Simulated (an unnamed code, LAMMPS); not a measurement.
# A ladder of settings on free surface of aqueous Rb+ and triflate, 4.2 mol of salt per kg of water at 330 K (147 atoms), part 2 of 3

One fixed geometry of free surface of aqueous Rb+ and triflate, 4.2 mol of salt per kg of water at 330 K (147 atoms) is solved on a ladder of settings.

unnamed code; Kohn-Sham DFT, PBE+D4, PAW (set soft_2), plane waves.

The cell: 49 O, 3 S, 3 C, 9 F, 80 H and 3 Rb. The network of contacts between molecules at the start is that of the classical potential that made the cell. The concentration wasn't checked against solubility and may exceed it. Sampling is at Γ alone, for a cell whose shortest periodic width is 11 Å.

So far. Step 3 (Plane-wave single point): The r.m.s. force component of 0.70 eV/Å sets the scale for the differences below.

## Step 4: Isolated slab (cell lengthened by the program)

Periodic images along the normal couple through the vacuum; this run cuts them off.

Input file input.yaml:

```yaml
crystal:
  lattice:
    - [10.72699, 0.0, 0.0]
    - [0.0, 10.72699, 0.0]
    - [0.0, 0.0, 26.24282]
  atoms:
    [... the 147 atom lines of step 3 ...]
  periodic: [true, true, false]
kpoints:
  mp_grid: { grid: [1, 1, 1] }
hamiltonian:
  xc: pbe
  dispersion: d4
scf:
  occupations: { method: fixed }
output:
  forces: true
  populations: true
  dos:
    method: { smearing: { sigma: 0.1 } }
    de: 0.1
    projected: { site_lists: { C: [C], F: [F], H: [H], O: [O], Rb: [Rb] } }
  eigenvalues: true
  write_density: true
  write_potential: true
  volumetric_format: npy
```

Run with:

```sh
dft run input.yaml --threads 8 --pin off --max-ram 15872MiB --backend cpu --events-out ev --progress --plain --runs-dir out
```

Output:

```text
Warning: crystal.periodic: the lattice vector that does not repeat stood 0.000° off the slab's normal, 26.243 Å along it as the deck builds it. The run solves the slab on a vector along the normal, 53.268 Å long, with every atom where it was (on the deck's vector they left 11.51 Å outside them, and the widest stretch free of ions among them is 0.80 Å). [...]
crystal.periodic: the lattice vector that does not repeat stood 0.000° off the slab's normal, 26.243 Å along it as the deck builds it. The run solves the slab on a vector along the normal, 53.268 Å long, with every atom where it was (on the deck's vector they left 11.51 Å outside them, [...]
[...]
Crystal: 147 atoms, lattice volume = 6129.466 Å³
Basis set: ecut = 420 eV, 119687 PW (Γ), exchange–correlation on 144×144×720 points (8 copies of the dense FFT grid, shifted against one another)
Bands: 394, of which v1, the nominal top of the filled ones, is band 247 counted from 1 (246 counted from 0)
Symmetry: 1 space group operations
[...]
k-points: 1
[...]
SCF iter   1: F=—  HF=-49623.211736 eV  |F-HF|=—  |Δ(HF+E_count)|=         —  Δρ=2.18e-3  dr2=6.09e-1  ethr=1.77e-3  ⟨swp⟩=5.0  Hψ=1554  notcnv=0  defer=145
[...]
SCF iter   9: F=—  HF=-49622.967778 eV  |F-HF|=—  |Δ(HF+E_count)|=   3.48e-7  Δρ=1.83e-6  dr2=1.44e-7  ethr=2.02e-11  ⟨swp⟩=41.0  Hψ=5347  notcnv=0
SCF iter  10: F=-49622.967778 eV  HF=-49622.967778 eV  |F-HF|=1.16e-8  |Δ(HF+E_count)|=   1.26e-8  Δρ=7.38e-7  dr2=1.58e-8  ethr=2.02e-11  ⟨swp⟩=11.0  Hψ=2665  notcnv=0
[...]
SCF 1 converged in 10 iterations: F = -49622.967778 eV  dr2 = 1.58e-8
[...]
SCF converged after 10 iterations
Free energy (F): -49622.967778 eV
[...]
Internal energy: -49622.967778 eV  (E = F + TS)
E sigma→0 (E₀):  -49622.967778 eV
Fermi energy:    -6.234127 eV
[...]
Σ components = -49622.967778   (vs F -49622.967778, Δ=0.00e0)
--- Forces (eV/Å), atoms counted from 1 ---
  atom   1  O      0.92301764    -1.94508788     0.01344910
  atom   2  S      0.14401864     1.82445327    -0.70146146
  atom   3  O     -1.69176822     1.18035292     1.09523008
  atom   4  O      0.57844898    -0.66216467     1.38149899
[...]
atom 147  Rb    -0.22184789    -0.37949490    -0.30454102
  max |Σ_I F_I| component: 2.56e-5 eV/Å
--- Band table (eV) ---
[...]
° read free of the cell's end (the report's vacuum.weakly_bound_levels)
--- Löwdin populations: 147 sites ---
  site symbol       q [e]
     0      O      6.7093
     1      S      3.7943
     2      O      6.7174
[...]
146     Rb      8.1498
  spilling = 0.011784 (of n_electrons = 494.000000)
```

The job ended after 32 s (8 threads of Intel Xeon 6975P-C (Granite Rapids), shared host; peak memory 6.9 GiB).

The program notes that it set the height of the cell itself.

Forces differ from the reference by 5.6 meV/Å r.m.s., 0.81 % of their size; the energy by +0.092 meV/atom and the gap by -0.021 eV. It took 32 s and 10 cycles; the reference's time can't be set against it, since the two runs asked for unlike analyses.

Numbers from this run:

```yaml
free_energy: -49622.9678 eV
free_energy_per_atom: -337.5712 eV/atom
scf_cycles: 10
r_m_s_force_component: 0.6973 eV/Å
longest_force: 3.129 eV/Å
fermi_energy: -6.234 eV
spacing_of_highest_filled_and_lowest_empty_level: 4.341 eV
potential_4p5_a_over_the_upper_face: 6.03 eV
potential_4p5_a_under_the_lower_face: 6.438 eV
spilling_of_the_projection: 0.01178
```

Length of the force by element and coordination:

```tsv
element	coordination	atoms	mean length of the force (eV/Å)	spread	least	most
C	all	3	2.61	0.372	2.29	3.13
F	all	9	1.62	0.579	0.437	2.23
F	1	8	1.65	0.604	0.437	2.23
F	2	1	1.33	0	1.33	1.33
H	all	80	1.13	0.348	0.231	2.08
O	all	49	0.801	0.474	0.117	2.34
O	1	7	1.44	0.382	0.966	2.15
O	2	26	0.707	0.444	0.117	2.34
O	3	16	0.676	0.310	0.172	1.23
Rb	all	3	0.486	0.193	0.230	0.694
Rb	5	1	0.230	0	0.230	0.230
Rb	6	1	0.694	0	0.694	0.694
Rb	8	1	0.535	0	0.535	0.535
S	all	3	1.95	0.122	1.80	2.10
```

Löwdin charges by element and coordination (they lack the spilled electrons, 0.040 e an atom on average):

```tsv
element	coordination	atoms	mean charge (e)	spread	least	most
C	all	3	0.655	0.0212	0.625	0.672
F	all	9	-0.201	0.0201	-0.235	-0.172
F	1	8	-0.204	0.0186	-0.235	-0.183
F	2	1	-0.172	0	-0.172	-0.172
H	all	80	0.386	0.0127	0.360	0.429
O	all	49	-0.708	0.026	-0.763	-0.655
O	1	7	-0.707	0.0154	-0.741	-0.688
O	2	26	-0.694	0.0227	-0.735	-0.655
O	3	16	-0.730	0.0184	-0.763	-0.703
Rb	all	3	0.864	0.0115	0.850	0.878
Rb	5	1	0.878	0	0.878	0.878
Rb	6	1	0.864	0	0.864	0.864
Rb	8	1	0.850	0	0.850	0.850
S	all	3	2.29	0.057	2.21	2.33
```

States in the cell by windows of 1 eV, zero at the Fermi level; the larger projections on atomic orbitals stand beside the total:

```tsv
from (eV)	to (eV)	total	O p	H s	F p	Rb p	O s
-18	-17	8.4	0.2	1.9	0.0	0.0	6.3
-17	-14	0.0	0.0	0.0	0.0	0.0	0.0
-14	-13	4.0	0.1	0.0	0.9	0.0	0.4
-13	-12	2.0	0.1	0.0	0.6	0.0	0.2
-12	-11	2.0	0.2	0.1	0.7	0.0	0.3
-11	-10	4.0	0.5	0.1	1.4	0.0	0.6
-10	-9	13.1	1.1	0.3	7.6	0.1	0.4
-9	-8	21.2	4.9	1.4	1.8	10.5	0.8
-8	-7	31.4	16.3	6.1	0.8	6.3	0.7
-7	-6	56.3	35.8	13.7	3.5	0.6	1.0
-6	-5	27.3	8.8	2.0	14.2	0.1	0.6
-5	-4	29.2	12.4	1.1	14.0	0.0	1.1
-4	-3	40.3	32.5	2.4	1.0	0.1	3.0
-3	-2	47.5	40.2	1.5	1.1	0.1	2.7
-2	-1	45.2	43.4	0.3	0.1	0.1	0.6
-1	0	47.7	46.7	0.2	0.1	0.1	0.1
0	1	0.8	0.8	0.0	0.0	0.0	0.0
1	4	0.0	0.0	0.0	0.0	0.0	0.0
4	5	12.3	1.5	2.2	1.0	0.0	1.0
```

With fixed occupations the program's Fermi level is the highest filled level; weight inside the gap is the broadening of levels at its edges.

Between -26 and -18 eV lie 108 more states.

Not all projections were asked for or kept, so they needn't add up to the total.

The levels nearest the highest filled one (over half full), pooled over k-points and spins:

```tsv
level less the highest filled one (eV)	occupation
-0.361	2
-0.348	2
-0.332	2
-0.0863	2
-0.0325	2
0	2
4.34	0
4.50	0
4.56	0
4.74	0
4.98	0
5.00	0
```

Planar average of the electrostatic potential energy along the normal, with the Fermi level as zero, after a running mean with a triangular window 4 Å wide at its base:

```tsv
height (Å)	potential energy (eV)
0.0	6.44
1.5	6.44
3.1	6.43
4.6	6.12
6.1	5.15
7.5	3.47
9.2	1.72
10.7	2.07
12.1	1.46
13.6	1.05
15.2	1.14
16.7	1.03
18.2	2.51
19.7	3.91
21.3	5.50
22.8	6.02
24.3	6.03
25.7	6.03
27.4	6.03
28.9	6.03
30.3	6.03
31.8	6.03
33.4	6.03
34.9	6.03
36.4	6.03
37.9	6.04
39.5	6.20
41.0	6.40
42.5	6.44
43.9	6.44
45.6	6.44
47.1	6.44
48.5	6.44
50.0	6.44
51.6	6.44
53.1	6.44
```

## Step 5: Functional HSE06+D4

HSE06 mixes in a quarter of exact exchange at short range, which counters self-interaction, at a higher cost. Besides, the parameters of the dispersion term change with the functional.

This step: Kohn-Sham DFT, HSE06+D4, PAW (set soft_2), plane waves (unnamed code).

Edit input.yaml of step 4 so:

```diff
@@ -7,3 +7,2 @@
     [... the 147 atom lines of step 3 ...]
-  periodic: [true, true, false]
 kpoints:
@@ -11,3 +10,3 @@
 hamiltonian:
-  xc: pbe
+  xc: hse06
   dispersion: d4
@@ -23,4 +22 @@
   eigenvalues: true
-  write_density: true
-  write_potential: true
-  volumetric_format: npy
```

Output:

```text
exact exchange: scf.exx.singularity resolves to wigner_seitz, which cuts the screened interaction at the faces of the exchange supercell's Wigner-Seitz cell, so that each pair interacts once, at the shortest of its separations (the periodic images that this leaves out come, [...]
[...]
davidson cushion auto → on  (no smearing: the cushion is to keep the highest requested band from converging to the state above it; pin scf.eigensolver.cushion to override)
Crystal: 147 atoms, lattice volume = 3019.717 Å³
Basis set: ecut = 420 eV, 59019 PW (Γ), exchange–correlation on 144×144×360 points (8 copies of the dense FFT grid, shifted against one another)
Bands: 394, of which v1, the nominal top of the filled ones, is band 247 counted from 1 (246 counted from 0)
Symmetry: 1 space group operations
[...]
k-points: 1
[...]
SCF iter   1: F=—  HF=-49622.505001 eV  |F-HF|=—  |Δ(HF+E_count)|=         —  Δρ=3.09e-3  dr2=5.87e-1  ethr=1.77e-3  ⟨swp⟩=12.0  Hψ=3088  notcnv=0  reapply=1
[...]
SCF iter   5: F=-49622.275137 eV  HF=-49622.275370 eV  |F-HF|=2.33e-4  |Δ(HF+E_count)|=   2.62e-4  Δρ=1.75e-4  dr2=6.20e-4  ethr=9.12e-7  ⟨swp⟩=6.0  Hψ=1286  notcnv=0
SCF 1 stopped early in 5 iterations: F = -49622.275137 eV  dr2 = 6.20e-4
[...]
Exchange kernel: α = 0.2500, screened, ω = 0.2079 Å⁻¹, Wigner–Seitz truncation, v(0) = 971.4157 eV·Å³, q-mesh 1×1×1, nearest image of the exchange supercell L = 10.73 Å, pair-density grid 54×54×125, without the augmentation charges, whose exchange is taken in its separable form (sized by the pseudopotential files, 72×72×180 at the most)
Frozen-core exchange: fock
SCF iter   1: F=—  HF=-49620.553266 eV  |F-HF|=—  |Δ(HF+E_count)|=         —  Δρ=5.01e-3  dr2=6.80e-1  ethr=1.26e-6  ⟨swp⟩=17.0  Hψ=2522  notcnv=0
[...]
SCF iter   6: F=—  HF=-49620.490424 eV  |F-HF|=—  |Δ(HF+E_count)|=   5.95e-3  Δρ=2.62e-4  dr2=2.02e-3  ethr=3.99e-8  ⟨swp⟩=6.0  Hψ=1644  notcnv=0
SCF iter   7: F=-49620.489822 eV  HF=-49620.489840 eV  |F-HF|=1.85e-5  |Δ(HF+E_count)|=   5.83e-4  Δρ=4.07e-5  dr2=3.69e-5  ethr=3.99e-8  ⟨swp⟩=4.0  Hψ=1499  notcnv=0
SCF 2 stopped early in 7 iterations: F = -49620.489822 eV  dr2 = 3.69e-5
  Residual-converged pass: ⟨swp⟩=4.0  Hψ=952  notcnv=0  max |occ|·‖R‖ = 6.1e-6 eV (tolerance 6.7e-6 eV)  dr2=3.69e-5  dr2_onsite=1.78e-6  max |Δocc| = 0.0e0
hybrid outer 1: dexx = +1.729e-1 eV, tail = 2.56e-4 eV
[...]
Frozen-core exchange: fock
SCF iter   1: F=—  HF=-49620.488578 eV  |F-HF|=—  |Δ(HF+E_count)|=         —  Δρ=4.39e-5  dr2=4.18e-5  ethr=2.59e-7  ⟨swp⟩=7.0  Hψ=1074  notcnv=0
[...]
SCF iter   5: F=-49620.488570 eV  HF=-49620.488570 eV  |F-HF|=5.90e-9  |Δ(HF+E_count)|=   5.98e-8  Δρ=6.61e-7  dr2=1.26e-8  ethr=4.41e-11  ⟨swp⟩=4.0  Hψ=1066  notcnv=0
SCF 3 converged in 5 iterations: F = -49620.488570 eV  dr2 = 1.26e-8
[...]
hybrid outer 2: dexx = +4.128e-6 eV, tail = 6.42e-8 eV, Δε = 2.69e-3 eV (about 4.62e-5 eV left of the loop's levels), ΔF = 1.67e-2 eV/Å (tail 1.35e-3)
[...]
Frozen-core exchange: fock
SCF iter   1: F=—  HF=-49620.488571 eV  |F-HF|=—  |Δ(HF+E_count)|=         —  Δρ=1.44e-6  dr2=2.76e-8  ethr=6.50e-11  ⟨swp⟩=12.0  Hψ=1242  notcnv=0
[...]
SCF iter   2: F=-49620.488571 eV  HF=-49620.488571 eV  |F-HF|=5.68e-10  |Δ(HF+E_count)|=   7.97e-9  Δρ=3.01e-7  dr2=1.24e-9  ethr=5.46e-12  ⟨swp⟩=5.0  Hψ=1153  notcnv=0
SCF 4 converged in 2 iterations: F = -49620.488571 eV  dr2 = 1.24e-9
[...]
hybrid SCF converged: 3 outer / 14 inner (+5 warm-up), last move |dexx| = 1.72e-9 eV, tail = 2.68e-9 eV
Stability not checked: this state was not tested for a lower state beside it, because the functional holds exact exchange (a hybrid, or Hartree-Fock), whose exchange loop this test does not read (fock_operator; see scf.lower_state_search)
Free energy (F): -49620.488571 eV
Frozen-core exchange: fock
[...]
Internal energy: -49620.488571 eV  (E = F + TS)
E sigma→0 (E₀):  -49620.488571 eV
Fermi energy:    -4.809970 eV
[...]
Σ components = -49620.488571   (vs F -49620.488571, Δ=0.00e0)
--- Forces (eV/Å), atoms counted from 1 ---
  atom   1  O      1.01239022    -3.20899456     0.01112066
  atom   2  S      0.03378439     2.04022692    -1.14671197
  atom   3  O     -2.76923861     1.77546976     1.50679384
  atom   4  O      1.66940710    -0.32081900     1.98091110
[...]
atom 147  Rb    -0.22251110    -0.36126507    -0.29464489
  max |Σ_I F_I| component: 4.89e-5 eV/Å
--- Band table (eV) ---
[...]
--- Löwdin populations: 147 sites ---
  site symbol       q [e]
     0      O      6.7411
     1      S      3.7221
     2      O      6.7471
[...]
146     Rb      8.1358
  spilling = 0.011810 (of n_electrons = 494.000000)
```

Elapsed: 3.7 min, on 8 threads; peak memory 8.4 GiB.

Forces differ from the reference by 406 meV/Å r.m.s., 58 % of their size; the gap by +1.9 eV. It took 3.7 min and 19 cycles; the reference's time can't be set against it, since the two runs asked for unlike analyses. The program warns that the dispersion model switches parameters near this geometry, so part of the change in forces and pressure may be an artefact.

Read from the output:

```
free energy                                      : -49620.4886 eV
free energy per atom                             : -337.5543 eV/atom
SCF cycles                                       : 19
r.m.s. force component                           : 1.001 eV/Å
longest force                                    : 3.875 eV/Å
Fermi energy                                     : -4.81 eV
gap (highest filled to lowest empty level) : 6.219 eV
spilling of the projection                       : 0.01181
```

Length of the force by element and coordination:

```tsv
element	coordination	atoms	mean length of the force (eV/Å)	spread	least	most
C	all	3	3.22	0.468	2.82	3.87
F	all	9	2.51	0.550	1.42	3.26
F	1	8	2.55	0.571	1.42	3.26
F	2	1	2.19	0	2.19	2.19
H	all	80	1.67	0.364	0.456	2.67
O	all	49	1.27	0.608	0.563	3.62
O	1	7	1.67	0.924	0.563	3.36
O	2	26	1.27	0.599	0.577	3.62
O	3	16	1.10	0.276	0.650	1.58
Rb	all	3	0.471	0.206	0.200	0.698
Rb	5	1	0.200	0	0.200	0.200
Rb	6	1	0.698	0	0.698	0.698
Rb	8	1	0.517	0	0.517	0.517
S	all	3	2.39	0.235	2.13	2.70
```

Löwdin charges by element and coordination (they lack the spilled electrons, 0.040 e an atom on average):

```tsv
element	coordination	atoms	mean charge (e)	spread	least	most
C	all	3	0.710	0.0212	0.680	0.728
F	all	9	-0.219	0.0193	-0.252	-0.192
F	1	8	-0.223	0.0177	-0.252	-0.204
F	2	1	-0.192	0	-0.192	-0.192
H	all	80	0.396	0.012	0.370	0.437
O	all	49	-0.728	0.0248	-0.777	-0.676
O	1	7	-0.738	0.0155	-0.771	-0.719
O	2	26	-0.714	0.0223	-0.750	-0.676
O	3	16	-0.746	0.0175	-0.777	-0.720
Rb	all	3	0.877	0.0116	0.864	0.892
Rb	5	1	0.892	0	0.892	0.892
Rb	6	1	0.876	0	0.876	0.876
Rb	8	1	0.864	0	0.864	0.864
S	all	3	2.35	0.0542	2.28	2.40
```

Density of states as counts of states in windows of 1 eV (from the Fermi level), total and the larger projections:

```tsv
from (eV)	to (eV)	total	O p	F p	H s	Rb p
-10	-9	14.9	1.8	7.9	0.4	0.2
-9	-8	20.3	6.3	0.7	1.8	9.9
-8	-7	32.1	16.6	1.2	6.1	6.6
-7	-6	62.7	34.7	11.6	12.9	0.7
-6	-5	25.0	7.9	13.4	1.9	0.1
-5	-4	21.9	13.0	6.1	1.2	0.0
-4	-3	39.0	32.1	0.6	2.4	0.1
-3	-2	46.3	39.5	1.0	1.4	0.2
-2	-1	47.4	45.5	0.1	0.3	0.1
-1	0	46.5	45.7	0.1	0.1	0.1
0	1	1.0	0.9	0.0	0.0	0.0
1	5	0.0	0.0	0.0	0.0	0.0
```

With fixed occupations the program's Fermi level is the highest filled level; weight inside the gap is the broadening of levels at its edges.

Between -26 and -10 eV lie 117 more states.

The stored curve holds about 474 of the 494 electrons; the rest, give or take the few that broadening carries across the Fermi level, lie in deeper levels below its range.

Not all projections were asked for or kept, so they needn't add up to the total.

The levels nearest the highest filled one (over half full), pooled over k-points and spins:

```tsv
level less the highest filled one (eV)	occupation
-0.351	2
-0.339	2
-0.323	2
-0.0996	2
-0.0072	2
0	2
6.22	0
6.46	0
6.57	0
6.67	0
6.98	0
7.06	0
```

## Step 6: Functional r2SCAN+D4 (500 eV)

The meta-GGA r2SCAN uses the kinetic energy density as well as the density and its gradient. Besides, the parameters of the dispersion term change with the functional and the cutoff goes from 420 to 500 eV.

This step: Kohn-Sham DFT, r2SCAN+D4, PAW (set soft_2), plane waves (unnamed code).

input.yaml, the sections that differ from step 5:

```yaml
hamiltonian:
  xc: r2scan
  dispersion: d4
output:
  forces: true
  populations: intrinsic
  dos:
    method: { smearing: { sigma: 0.15 } }
    de: 0.1
    projected: { site_lists: { C: [C], F: [F], H: [H], O: [O], Rb: [Rb] } }
  eigenvalues: true
# crystal, kpoints, scf: as in step 5
```

Output:

```text
[...]
Crystal: 147 atoms, lattice volume = 3019.717 Å³
Basis set: ecut = 500 eV, 76743 PW (Γ), exchange–correlation on 320×320×768 points (64 copies of the dense FFT grid, shifted against one another)
Bands: 394, of which v1, the nominal top of the filled ones, is band 247 counted from 1 (246 counted from 0)
Symmetry: 1 space group operations
[...]
k-points: 1
[...]
SCF iter   1: F=—  HF=-49738.022561 eV  |F-HF|=—  |Δ(HF+E_count)|=         —  Δρ=6.15e-3  dr2=1.63e0  dr2_τ=7.49e0  ethr=1.77e-3  ⟨swp⟩=5.0  Hψ=1541  notcnv=0  defer=145
[...]
SCF iter   8: F=—  HF=-49736.304190 eV  |F-HF|=—  |Δ(HF+E_count)|=   4.35e-6  Δρ=5.96e-6  dr2=7.19e-7  dr2_τ=1.37e-7  ethr=2.46e-9  ⟨swp⟩=3.0  Hψ=513  notcnv=0  defer=143
SCF iter   9: F=-49736.304191 eV  HF=-49736.304191 eV  |F-HF|=1.12e-7  |Δ(HF+E_count)|=   6.49e-7  Δρ=2.23e-6  dr2=9.94e-8  dr2_τ=1.93e-8  ethr=2.02e-11  ⟨swp⟩=22.0  Hψ=3387  notcnv=0
SCF 1 converged in 9 iterations: F = -49736.304191 eV  dr2 = 9.94e-8
[...]
SCF converged after 9 iterations
Free energy (F): -49736.304191 eV
[...]
Internal energy: -49736.304191 eV  (E = F + TS)
E sigma→0 (E₀):  -49736.304191 eV
Fermi energy:    -3.844552 eV
[...]
Σ components = -49736.304191   (vs F -49736.304191, Δ=0.00e0)
--- Forces (eV/Å), atoms counted from 1 ---
  atom   1  O      1.00847193    -2.73707475     0.02080641
  atom   2  S      0.07198783     1.96016157    -1.00826925
  atom   3  O     -2.35095212     1.56673485     1.35646995
  atom   4  O      1.25746667    -0.42766067     1.74427230
[...]
atom 147  Rb    -0.26723780    -0.37659209    -0.30954123
  max |Σ_I F_I| component: 7.71e-5 eV/Å
--- Band table (eV) ---
[...]
--- intrinsic populations: 147 sites ---
  site symbol       q [e]
     0      O      6.8675
     1      S      3.8061
     2      O      6.8759
[...]
146     Rb      8.1416
  spilling = 0.000000 (of n_electrons = 494.000000)
```

It took 37 s on 8 threads; peak memory 7.8 GiB.

Forces differ from the reference by 281 meV/Å r.m.s., 40 % of their size; the gap by +0.67 eV. It took 37 s and 9 cycles; the reference's time can't be set against it, since the two runs asked for unlike analyses.

(Continued in part 3 of 3.)

[Logs are printed without paths, hosts, clocks, repeated set-up lines and the standing remarks that a program may print on its own settings, such as how far it seeks lower states.]

[Hosts, paths, dates, database ids (printed as entryN), source tags and the programs' standing remarks are cut or masked in the printed files.]
